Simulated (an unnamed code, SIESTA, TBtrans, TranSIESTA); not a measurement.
# Green-function transport: 4 layers of LiF(001) between Al(100) leads (relaxed at zero bias, lead layers held), part 2 of 6

Which level of theory is enough for the transmission of 4 layers of LiF(001) between Al(100) leads (relaxed at zero bias, lead layers held)? The current runs along the third cell vector; the first and last atoms are layers of the leads.

SIESTA 5.4.2, the unnamed code, TranSIESTA 5.4.2 and TBtrans 5.4.2; PBE, numerical atomic orbitals (DZP), PseudoDojo norm-conserving files converted to PSML; other levels are named step by step (the session's first sound run).

So far. Step 2 (Relaxing the channel): The path lists 5 of the run's 6 geometries; the energy of the last one is missing from the table. From the first geometry to the last the energy changes by -0.0321 eV.

**3. The same cell by plane waves**

This step: PBE, plane waves with PAW; transmission by layers (unnamed code).

Plane waves have no basis tied to the atoms, so this run checks the orbital bases from outside. It uses PAW potentials and a periodic cell whose end atoms stand for the leads. Level: PBE, plane waves with PAW; transmission by layers.

input.yaml reads:

```yaml
crystal:
  lattice:
    - [2.856711396, 0.0, 0.0]
    - [0.0, 2.856711396, 0.0]
    - [0.0, 0.0, 33.51]
  atoms:
    - { symbol: Al, position: [0.0, 0.0, 0.0301402566] }
    - { symbol: Al, position: [0.5000001057, 0.5000001057, 0.0904207699] }
    - { symbol: Al, position: [0.0, 0.0, 0.1507012832] }
    - { symbol: Al, position: [0.5000001057, 0.5000001057, 0.2109817965] }
    - { symbol: Al, position: [1.586e-07, 1.586e-07, 0.2719118428] }
    - { symbol: Al, position: [0.5000000124, 0.5000000124, 0.3331448035] }
    - { symbol: F, position: [0.4999999431, 0.4999999401, 0.4110711859] }
    - { symbol: Li, position: [7.54e-08, 7.8e-08, 0.4109044045] }
    - { symbol: F, position: [1.035e-07, 1.026e-07, 0.4701208845] }
    - { symbol: Li, position: [0.5000000429, 0.5000000431, 0.4701410255] }
    - { symbol: F, position: [0.4999999488, 0.4999999494, 0.5298790299] }
    - { symbol: Li, position: [1.056e-07, 1.069e-07, 0.5298590261] }
    - { symbol: F, position: [1.269e-07, 1.186e-07, 0.5889288304] }
    - { symbol: Li, position: [0.4999999901, 0.4999999912, 0.5890955968] }
    - { symbol: Al, position: [8.02e-08, 8.02e-08, 0.666855602] }
    - { symbol: Al, position: [0.499999944, 0.499999944, 0.7280884095] }
    - { symbol: Al, position: [0.0, 0.0, 0.7890182037] }
    - { symbol: Al, position: [0.5000001057, 0.5000001057, 0.849298717] }
    - { symbol: Al, position: [0.0, 0.0, 0.9095792303] }
    - { symbol: Al, position: [0.5000001057, 0.5000001057, 0.9698597435] }
kpoints:
  mp_grid: { grid: [10, 10, 1] }
hamiltonian:
  xc: pbe
scf:
  occupations: { method: fermi_dirac, width: 0.05 }
output:
  transmission: { leads: [[0, 2]], e_range: [-1.0, 1.0], de: 0.04, kmesh: [18, 18] }
  write_potential: true
  write_density: true
  volumetric_format: npy
```

Launch:

```bash
dft run input.yaml --threads 4 --pin off --max-ram 16384MiB --backend cpu --events-out ev --progress --plain --runs-dir out
```

Numbers of over 12 decimals in the logs are rounded to 6 here.

The log of the run:

```text
Warning: the atoms were moved onto the symmetric positions of the space group found under crystal.symmetry.tolerance 1.0e-5 (fractional; no operation is sought that the atoms, as they stand in a round, miss by more than twice it, and no atom is moved by as much as it), and the run uses the moved positions. Before a round's move an operation carried an atom to 1.14e-5 Å from where it should land, the largest such dist [...]
Engine: dft, x86_64-unknown-linux-gnu
Pseudopotentials: kind: paw
Pseudopotential: Al, paw, valence charge 3, recommended cutoff 420 eV (normal), Al.paw
Pseudopotential: F, paw, valence charge 7, recommended cutoff 420 eV (normal), F.paw
Pseudopotential: Li, paw, valence charge 3, recommended cutoff 420 eV (normal), Li.paw
Functional definition: PBE
  parameter kappa = 0.804
  parameter beta = 0.066725
  exchange = pbe_x(kappa = kappa, mu = beta*pi^2/3)
  correlation = pbe_c(beta = beta)
Crystal: 20 atoms, lattice volume = 273.468 Å³
Basis set: ecut = 420 eV, 5347 PW (Γ)
Bands: 58, of which v1, the nominal top of the filled ones, is band 38 counted from 1 (37 counted from 0)
Symmetry: 16 space group operations
Space group: P4/nmm (ITA 129), of the structure as read, at distance tolerance 6.5e-5 Å
k-points: 21 of 100
Non-local potential: Al, projectors of the file, l = 0: 2, l = 1: 2, l = 2: 1
Non-local potential: F, projectors of the file, l = 0: 2, l = 1: 2, l = 2: 1
Non-local potential: Li, projectors of the file, l = 0: 3, l = 1: 2, l = 2: 1
PAW form: soft (Blöchl's): semilocal exchange-correlation on the pseudo side does not see the compensation charge
PAW one-centre angular grid: Al, 110 points (default); XC on 64 Gauss nodes
PAW one-centre angular grid: F, 110 points (default); XC on 64 Gauss nodes
PAW one-centre angular grid: Li, 110 points (default); XC on 64 Gauss nodes
Initial density: superposition of atomic densities (neutral atoms: chi_scale 0, normalization atom), corrected by the library's trained network
Initial wavefunctions: pseudopotential atomic-orbital guess
Functional: x = pbe(κ = 0.804, μ = 0.219515), c = pbe(β = 0.066725)
SCF iter   1: F=—  HF=-10513.340604 eV  |F-HF|=—  |Δ(HF+E_count)|=         —  Δρ=2.59e-3  dr2=1.56e0  ethr=1.77e-3  ⟨swp⟩=6.7  Hψ=5809  notcnv=0  defer=79
preconditioner: auto → Kerker (q_TF=auto, 2.204 Å⁻¹)  [metal: Δε(μ)=0.022 eV  Ē_g=8.737 eV  σ=0.050 eV  W_gap=0.11  n_scr=26 (ndim 8)  ℏωp=17.4 eV  f_vac=0.000  D(μ)=5.36/eV (n_scr^D=20)]
SCF iter   2: F=—  HF=-10513.322464 eV  |F-HF|=—  |Δ(HF+E_count)|=   1.81e-2  Δρ=1.48e-3  dr2=5.77e-1  ethr=1.77e-3  ⟨swp⟩=1.1  Hψ=1413  notcnv=0  defer=73
SCF iter   3: F=—  HF=-10513.312934 eV  |F-HF|=—  |Δ(HF+E_count)|=   9.53e-3  Δρ=5.27e-4  dr2=2.03e-2  ethr=7.59e-4  ⟨swp⟩=1.0  Hψ=993  notcnv=0  defer=103
SCF iter   4: F=—  HF=-10513.312401 eV  |F-HF|=—  |Δ(HF+E_count)|=   5.33e-4  Δρ=4.66e-4  dr2=1.03e-2  ethr=2.67e-5  ⟨swp⟩=1.0  Hψ=993  notcnv=0  defer=126
SCF iter   5: F=—  HF=-10513.311945 eV  |F-HF|=—  |Δ(HF+E_count)|=   4.55e-4  Δρ=2.15e-4  dr2=6.59e-3  ethr=1.35e-5  ⟨swp⟩=1.0  Hψ=993  notcnv=0  defer=126
SCF iter   6: F=—  HF=-10513.311323 eV  |F-HF|=—  |Δ(HF+E_count)|=   6.23e-4  Δρ=1.72e-4  dr2=2.58e-3  ethr=8.67e-6  ⟨swp⟩=1.3  Hψ=1003  notcnv=0  defer=126
SCF iter   7: F=—  HF=-10513.311068 eV  |F-HF|=—  |Δ(HF+E_count)|=   2.54e-4  Δρ=2.43e-4  dr2=1.64e-3  ethr=3.39e-6  ⟨swp⟩=1.0  Hψ=993  notcnv=0  defer=126
SCF iter   8: F=—  HF=-10513.310869 eV  |F-HF|=—  |Δ(HF+E_count)|=   1.99e-4  Δρ=2.42e-4  dr2=6.27e-4  ethr=2.16e-6  ⟨swp⟩=2.1  Hψ=1349  notcnv=0  defer=126
SCF iter   9: F=—  HF=-10513.310689 eV  |F-HF|=—  |Δ(HF+E_count)|=   1.80e-4  Δρ=9.34e-5  dr2=1.02e-4  ethr=8.25e-7  ⟨swp⟩=2.0  Hψ=1533  notcnv=0  defer=136
SCF iter  10: F=—  HF=-10513.310654 eV  |F-HF|=—  |Δ(HF+E_count)|=   3.44e-5  Δρ=2.69e-5  dr2=9.56e-6  ethr=1.34e-7  ⟨swp⟩=2.0  Hψ=1397  notcnv=0  defer=138
SCF iter  11: F=—  HF=-10513.310546 eV  |F-HF|=—  |Δ(HF+E_count)|=   1.08e-4  Δρ=1.04e-5  dr2=8.81e-7  ethr=1.26e-8  ⟨swp⟩=2.1  Hψ=1374  notcnv=0  defer=156
SCF iter  12: F=-10513.310546 eV  HF=-10513.310546 eV  |F-HF|=1.43e-8  |Δ(HF+E_count)|=   3.80e-8  Δρ=2.72e-6  dr2=3.14e-8  ethr=1.32e-10  ⟨swp⟩=10.1  Hψ=5491  notcnv=0
SCF 1 converged in 12 iterations: F = -10513.310546 eV  dr2 = 3.14e-8
  greatest PAW one-centre occupation: 1.000 electrons in one spin orbital (limit 2), on the Li atom at site 11 (counted from 0), in its partial waves of l = 0
transmission: 231 of 2310 steps passed
transmission: 462 of 2310 steps passed
[...]
transmission: 2310 of 2310 steps passed
SCF converged after 12 iterations
Free energy (F): -10513.310546 eV
Harris-Foulkes:  -10513.310546 eV  (|F-HF|=1.43e-8)
Internal energy: -10513.268253 eV  (E = F + TS)
E sigma→0 (E₀):  -10513.289400 eV
Entropy (-TS):   -0.042293 eV (-2.115 meV/atom)
Fermi energy:    7.132329 eV
--- Per-component energies (eV) ---
  E_band       = -324.759369
  E_kinetic    = 1190.527621
  E_local      = -29487.850187  (includes V_loc(G=0)·N_el)
  E_nonlocal   = 285.749893
  E_hartree    = 14430.940256
  E_xc         = -841.627947
  E_vxc        = -815.367070  (∫ρ·V_xc dr)
  E_paw        = -6494.760133  (= ΣΔE_a)
  E_vpaw       = -359.714908  (= ΣTr[D̂ρ^β])
  E_aug_tail   = 0.008686  (compensation charges beyond the density's cutoff)
  E_ewald      = 10403.743558
  E_smearing   = -0.042293  (= −TS)
  E_closure    = -0.000000  (closes the sum)
  Σ components = -10513.310546   (vs F -10513.310546, Δ=0.00e0)
--- Band table (eV; the first three rows and the last of 21) ---
  k-point 0: bands = [... 34 lower, 7.9242, 9.3342, 10.7237, 11.9882, 12.1322, 12.3612, 12.5415, 12.7334, ... 16 higher]
  k-point 1: bands = [... 34 lower, 8.0840, 9.4765, 9.8965, 10.0704, 10.3632, 10.6442, 10.9740, 11.1747, ... 16 higher]
  k-point 2: bands = [... 34 lower, 7.2956, 7.4204, 7.5923, 7.9857, 8.4655, 8.6314, 9.0441, 9.7196, ... 16 higher]
  k-point 20: bands = [... 34 lower, 6.0067, 6.0067, 6.0882, 6.0882, 6.4007, 6.4007, 6.7613, 6.7613, ... 16 higher]
--- Transmission ---
  basis      : 69 plane waves across, 42 finite elements along
  points     : 55, standing for a mesh of 18 x 18
  energies   : 51 from -1.000000 to 1.000000 eV about the Fermi level, 0.040000 eV apart; the leads are filled to 0.000000 eV, and channels, transmission and decay are at 0.000000 eV
  crystal 0  : Al2, at the sites [0, 2], period 4.0400 Å, over 16.16 Å; its Hamiltonian steps by up to 18.0 meV
    offset         : up to 0.0000 Å between an atom of the period and one for which it stands
    channels       : 1.706790e0 a spin
    conductance    : none, the energies end too early or step too widely for 300 K: set another output.transmission.e_range or a lower de, or, where they end at an eighth of basis.ecutwfc, a higher one
    slowest decay  : 0.0342 /Å at (0.5000, 0.4444)
  junction   : crystal 0 to crystal 0, 0.70 to 30.17 Å
    transmission   : 2.478387e-6 a spin
    conductance    : none, the energies end too early or step too widely for 300 K: set another output.transmission.e_range or a lower de, or, where they end at an eighth of basis.ecutwfc, a higher one
```

Run time: 41 s. Hardware: 4 threads of Intel Xeon Platinum 8488C (Sapphire Rapids), shared host; peak memory 0.88 GiB; 2.6 min of CPU time.

In the SCF lines HF is the Harris–Foulkes energy and dr2 the Hartree energy of the density residual, in eV; the loop may stop once dr2 is under the threshold and the program's other checks hold. Hψ counts applications of the Hamiltonian.

Numbers from this step:

- free energy: -10513.3105 eV
- transmission at the Fermi level: 2.48e-6

One spin. Transmission against energy, zero at the Fermi level:

| energy (eV) | transmission |
| --- | --- |
| -1.000 | 2.3e-6 |
| -0.920 | 2.4e-6 |
| -0.880 | 2.5e-6 |
| -0.800 | 3.1e-6 |
| -0.720 | 2.5e-6 |
| -0.640 | 3.2e-6 |
| -0.600 | 2.6e-6 |
| -0.520 | 2.5e-6 |
| -0.440 | 2.3e-6 |
| -0.360 | 2.7e-6 |
| -0.320 | 2.3e-6 |
| -0.240 | 2.5e-6 |
| -0.160 | 4.7e-6 |
| -0.120 | 3.5e-5 |
| -0.040 | 2.5e-6 |
| 0.000 | 2.5e-6 |
| 0.040 | 6.8e-6 |
| 0.120 | 2.6e-6 |
| 0.160 | 2.7e-6 |
| 0.240 | 2.6e-6 |
| 0.280 | 1.4e-4 |
| 0.320 | 2.6e-6 |
| 0.360 | 2.4e-6 |
| 0.440 | 2.8e-6 |
| 0.520 | 3.1e-5 |
| 0.560 | 1.6e-4 |
| 0.600 | 6.9e-6 |
| 0.640 | 1.6e-5 |
| 0.720 | 2.6e-6 |
| 0.760 | 3.0e-5 |
| 0.800 | 5.2e-6 |
| 0.880 | 2.9e-6 |
| 0.920 | 3.1e-6 |
| 1.000 | 2.2e-4 |

One spin. The open channels of the lead by energy, zero at the Fermi level:

| energy (eV) | open channels of the lead |
| --- | --- |
| -1.000 | 1.55 |
| -0.960 | 1.58 |
| -0.880 | 1.58 |
| -0.840 | 1.56 |
| -0.800 | 1.55 |
| -0.720 | 1.56 |
| -0.680 | 1.56 |
| -0.640 | 1.53 |
| -0.560 | 1.53 |
| -0.520 | 1.53 |
| -0.440 | 1.55 |
| -0.400 | 1.48 |
| -0.360 | 1.53 |
| -0.280 | 1.53 |
| -0.240 | 1.53 |
| -0.200 | 1.55 |
| -0.120 | 1.56 |
| -0.080 | 1.68 |
| -0.040 | 1.71 |
| 0.000 | 1.71 |
| 0.040 | 1.71 |
| 0.080 | 1.71 |
| 0.120 | 1.68 |
| 0.200 | 1.77 |
| 0.240 | 1.80 |
| 0.280 | 1.77 |
| 0.360 | 1.65 |
| 0.400 | 1.70 |
| 0.440 | 1.70 |
| 0.520 | 1.68 |
| 0.560 | 1.70 |
| 0.640 | 1.75 |
| 0.680 | 1.75 |
| 0.720 | 1.77 |
| 0.800 | 1.75 |
| 0.840 | 1.77 |
| 0.880 | 1.80 |
| 0.960 | 1.89 |
| 1.000 | 1.86 |

The transmission at the Fermi level is 2.5e-6.

**4. Bulk run of the lead**

This step: PBE, numerical atomic orbitals (DZP), PseudoDojo norm-conserving files converted to PSML; periodic bulk run (SIESTA 5.4.2).

System of this step: principal layer of the lead. The cell holds 4 atoms: 4 Al. Its edges and angles: a = 2.857 Å, b = 2.857 Å, c = 8.080 Å, α = 90.0°, β = 90.0°, γ = 90.0°. The structure's axis is c.

First the electrode alone: a periodic run of one principal layer, saved for the self-energies. Its Fermi level is the reference for all that follows.

ELEC.fdf reads:

```
SystemLabel ELEC
NumberOfAtoms 4
NumberOfSpecies 3
%block ChemicalSpeciesLabel
  1 13 Al
  2 9 F
  3 3 Li
%endblock ChemicalSpeciesLabel
LatticeConstant 1.0 Ang
%block LatticeVectors
  2.856711 0.000000 0.000000
  0.000000 2.856711 0.000000
  0.000000 0.000000 8.080000
%endblock LatticeVectors
AtomicCoordinatesFormat Ang
%block AtomicCoordinatesAndAtomicSpecies
  0.000000 0.000000 1.010000 1
  1.428356 1.428356 3.030000 1
  0.000000 0.000000 5.050000 1
  1.428356 1.428356 7.070000 1
%endblock AtomicCoordinatesAndAtomicSpecies
XC.Functional GGA
XC.Authors PBE
PAO.BasisSize DZP
PAO.EnergyShift 0.01 Ry
PAO.SplitNorm 0.15
Mesh.Cutoff 300 Ry
ElectronicTemperature 300 K
Spin non-polarized
MaxSCFIterations 200
SCF.MustConverge true
SCF.DM.Tolerance 0.0001
SCF.H.Tolerance 0.001 eV
SCF.Mixer.Method Pulay
SCF.Mixer.Weight 0.05
SCF.Mixer.History 10
WriteMullikenPop 1
PAO.Polarization.NonPerturbative true
%block kgrid.MonkhorstPack
  10 0 0 0.0
  0 10 0 0.0
  0 0 12 0.0
%endblock kgrid.MonkhorstPack
Diag.ParallelOverK true
TS.HS.Save true
TS.DE.Save true
```

Launch:

```bash
OMP_NUM_THREADS=1 mpirun -n 4 siesta ELEC.fdf > dzp.lead.out
```

The log of the run:

```text
[set-up: chosen lines alone; mixer, timer, moment and ruler lines and repeats of a warning are left out throughout]
                           *  WELCOME TO SIESTA  *
reinit: Reading from file ELEC.fdf
reinit: System Label: ELEC
Semicore shell(s) with  2 electrons included in the valence for Li
%block PAO.Basis                 # Define Basis set
# WARNING: This information might be incomplete!
Al                    3                    # Species label, number of l-shells
 n=3   0   2                         # n, l, Nzeta
   6.130      4.449
   1.000      1.000
 n=3   1   2                         # n, l, Nzeta
   7.969      5.883
   1.000      1.000
 n=3   2   1                         # n, l, Nzeta
   7.969
   1.000
F                     3                    # Species label, number of l-shells
 n=2   0   2                         # n, l, Nzeta
   3.215      2.050
   1.000      1.000
 n=2   1   2                         # n, l, Nzeta
   3.929      2.489
   1.000      1.000
 n=3   2   1                         # n, l, Nzeta
   3.929
   1.000
Li                    3                    # Species label, number of l-shells
 n=1   0   1                         # n, l, Nzeta
   2.447
   1.000
 n=2   0   2                         # n, l, Nzeta
   8.986      6.783
   1.000      1.000
 n=2   1   1                         # n, l, Nzeta
   8.986
   1.000
%endblock PAO.Basis
siesta: System type = bulk
initatomlists: Number of atoms, orbitals, and projectors:      4    52    72
redata: Spin configuration                          = none
redata: Mesh Cutoff                                 =   300.0000 Ry
redata: Max. number of SCF Iter                     =      200
Total number of electrons:    12.000000
siesta: k-grid: Number of k-points = 660
Attempting to read DM from file... Failed...
InitMesh: MESH = 30 x 30 x 90 = 81000
InitMesh: Mesh cutoff (required, used) =   300.000   304.798 Ry
[...]
iscf     Eharris(eV)        E_KS(eV)     FreeEng(eV)     dDmax    Ef(eV) dHmax(eV)
   scf:    1     -239.732857     -251.547858     -251.552398  1.131036 -4.500841  0.074082
   scf:    2     -251.548938     -251.548399     -251.552944  0.003595 -4.502513  0.070202
   scf:    3     -251.557580     -251.553121     -251.557741  0.062953 -4.533149  0.000915
   scf:    4     -251.553124     -251.553122     -251.557741  0.000472 -4.533043  0.000516
   scf:    5     -251.553123     -251.553123     -251.557741  0.000199 -4.533286  0.000025
   scf:    6     -251.553123     -251.553123     -251.557741  0.000006 -4.533297  0.000004
SCF Convergence by DM+H criterion
max |DM_out - DM_in|         :     0.0000064437
max |H_out - H_in|      (eV) :     0.0000041916
SCF cycle converged after 6 iterations
[...]
siesta: E_KS(eV) =             -251.5531
[...]
Max    0.000401    constrained
[...]
siesta: Final energy (eV):
siesta:  Band Struct. =    -109.039020
siesta:       Kinetic =      91.805627
siesta:       Hartree =       0.373623
siesta:         Edftu =       0.000000
siesta:       Eso     =       0.000000
siesta:    Ext. field =       0.000000
siesta:         Exch. =    -100.535441
siesta:         Corr. =     -17.319433
siesta:     Bulk bias =       0.000000
siesta:   Exch.-corr. =    -117.854874
siesta:  Ion-electron =     -83.554681
siesta:       Ion-ion =    -142.322819
siesta:       Ekinion =       0.000000
siesta: D3 dispersion =       0.000000
siesta:         Total =    -251.553123
siesta:         Fermi =      -4.533297
[...]
WARNING: BASIS_ENTHALPY and BASIS_HARRIS_ENTHALPY files are deprecated. They will be removed in future releases.
[...]
Mulliken Atomic Populations:
Atom #   charge [q] valence [e]  Species
     1    -0.000000    3.000000  Al
     2    -0.000000    3.000000  Al
     3     0.000000    3.000000  Al
     4     0.000000    3.000000  Al
--------------------
 Total    -0.000000
[...]
Job completed
Job completed
```

This step gave:

```yaml
free_energy: -251.5577 eV
fermi_energy: -4.533 eV
orbitals: 52
largest_coupling_past_the_next_principal_layer: 0 eV
```

SIESTA lists orbital radii in bohr. The longest on the lead's atoms, 7.97 bohr, is 4.22 Å, so two such orbitals overlap up to 8.43 Å; the nearest atoms of layers two apart are 10.30 Å apart. The projectors of the pseudopotentials let the Hamiltonian reach a little farther than the overlap.

A principal layer may touch only the next one. The stored Hamiltonian has no element past the next layer.

(Part 2 of 6 ends here.)

[Logs are printed without paths, hosts, clocks, repeated set-up lines and the standing remarks that a program may print on its own settings, such as how far it seeks lower states.]

[Hosts, paths, dates, database ids (printed as entryN), source tags and the programs' standing remarks are cut or masked in the printed files.]

[The hand estimate by Mott's formula is printed only where it lies within 25 % of the full integral.]
